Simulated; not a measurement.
# Calculated records

### Vibrations at V_B-H4 in BN (F-43m)

The cell holds 67 atoms: 31 B, 32 N and 4 H. Cell: a = 7.219 Å, b = 7.219 Å, c = 7.219 Å, α = 90.0°, β = 90.0°, γ = 90.0°. It derives from BN (space group F-43m). Nearest the centre at fractional (0.500, 0.500, 0.500): H65 at 0.81 Å, H66 at 0.82 Å, H64 at 0.85 Å, H67 at 0.87 Å, N53 at 1.75 Å, N8 at 1.75 Å, N31 at 1.76 Å, N46 at 1.76 Å. The cell carries charge +1.

- method: plane-wave PAW DFT, r2SCAN; finite-displacement force constants among the atoms nearest to a defect, the others at rest
- program: unnamed code
- settings: cutoff 500 eV, 1×1×1 k-mesh, smearing width 0.01 eV, host energy dense -272.003 eV/atom, host miss at planned k 0.0414062 eV/atom, planned k 1x1x1 Gamma-centred, sites displaced 14, cell from the host's, relaxed in a run of its own
- cost: 1 run, 1.7 min in all on 4 threads of AMD EPYC 9R45, shared host (the runs of this entry)
- notes: The cell carries charge +1 in a uniform background. One k-point samples the zone, so gaps and level spacings can miss the band edges. The program’s warnings: xc grid below advised for finite displacements. Limits: harmonic modes at zero temperature, the far atoms held, one cell of 67 atoms sampled at the zone centre, and r2SCAN’s own bond lengths, which move frequencies by a few per cent. The run warns that the grid of the exchange–correlation energy is coarse for finite displacements.
- atoms displaced: 14
- highest modes: 4064, 3965, 3918, 3883 cm⁻¹
- highest mode lies on: 3 H atoms, share 0.93

The highest mode among the displaced atoms lies at 4064 cm⁻¹, with a share of 0.93 on 3 H atoms. More than 3 % above the host's highest zone-centre mode (1274 cm⁻¹, from a linear-response run of the host's unit cell, which may be at another functional or a lower cutoff, so it is good to some per cent) lie 4064 cm⁻¹ (3 H atoms), 3965 cm⁻¹ (2 H atoms), 3918 cm⁻¹ (H64), 3883 cm⁻¹ (H67). A mode above the host's spectrum can't spread into the crystal, and holding atoms can only lower the highest mode, so that one is local unless the host has higher modes off the zone centre.

### Vibrations at V_B-H4 in BN (F-43m)

The cell holds 67 atoms: 31 B, 32 N and 4 H. Cell: a = 7.219 Å, b = 7.219 Å, c = 7.219 Å, α = 90.0°, β = 90.0°, γ = 90.0°. It derives from BN (space group F-43m). Nearest the centre at fractional (0.500, 0.500, 0.500): H65 at 0.73 Å, H66 at 0.74 Å, H64 at 0.74 Å, H67 at 0.74 Å, N31 at 1.79 Å, N46 at 1.80 Å, N8 at 1.80 Å, N53 at 1.81 Å.

| Quantity | Value |
| --- | --- |
| method | plane-wave PAW DFT, r2SCAN; finite-displacement force constants among the atoms nearest to a defect, the others at rest |
| program | unnamed code |
| settings | cutoff 500 eV, 1×1×1 k-mesh, smearing width 0.01 eV, host energy dense -272.003 eV/atom, host miss at planned k 0.0414062 eV/atom, planned k 1x1x1 Gamma-centred, sites displaced 14, cell from the host's, relaxed in a run of its own |
| cost | 1 run, 2.4 min in all on 4 threads of AMD EPYC 9R45, shared host (the runs of this entry) |
| notes | The run is spin-polarised, with a total moment of 1.00 μB a cell (absolute 1.13). One k-point samples the zone, so gaps and level spacings can miss the band edges. The program’s warnings: locked moment state unchecked, near symmetry operation missed by atoms and structure snapped to symmetry. Limits: harmonic modes at zero temperature, the far atoms held, one cell of 67 atoms sampled at the zone centre, and r2SCAN’s own bond lengths, which move frequencies by a few per cent. The run warns that the grid of the exchange–correlation energy is coarse for finite displacements. |
| atoms displaced | 14 |
| highest modes | 3432, 2349, 2346, 2342 cm⁻¹ |
| highest mode lies on | 4 H atoms, share 0.97 |

The highest mode among the displaced atoms lies at 3432 cm⁻¹, with a share of 0.97 on 4 H atoms. More than 3 % above the host's highest zone-centre mode (1274 cm⁻¹, from a linear-response run of the host's unit cell, which may be at another functional or a lower cutoff, so it is good to some per cent) lie 3432 cm⁻¹ (4 H atoms), 2349 cm⁻¹ (3 H atoms), 2346 cm⁻¹ (4 H atoms), 2342 cm⁻¹ (3 H atoms), 1564 cm⁻¹ (2 modes, 4 H atoms), 1350 cm⁻¹ (4 H atoms) and 2 more. A mode above the host's spectrum can't spread into the crystal, and holding atoms can only lower the highest mode, so that one is local unless the host has higher modes off the zone centre.

[Hosts, paths, dates, database ids (printed as entryN), source tags and the programs' standing remarks are cut or masked in the printed files.]
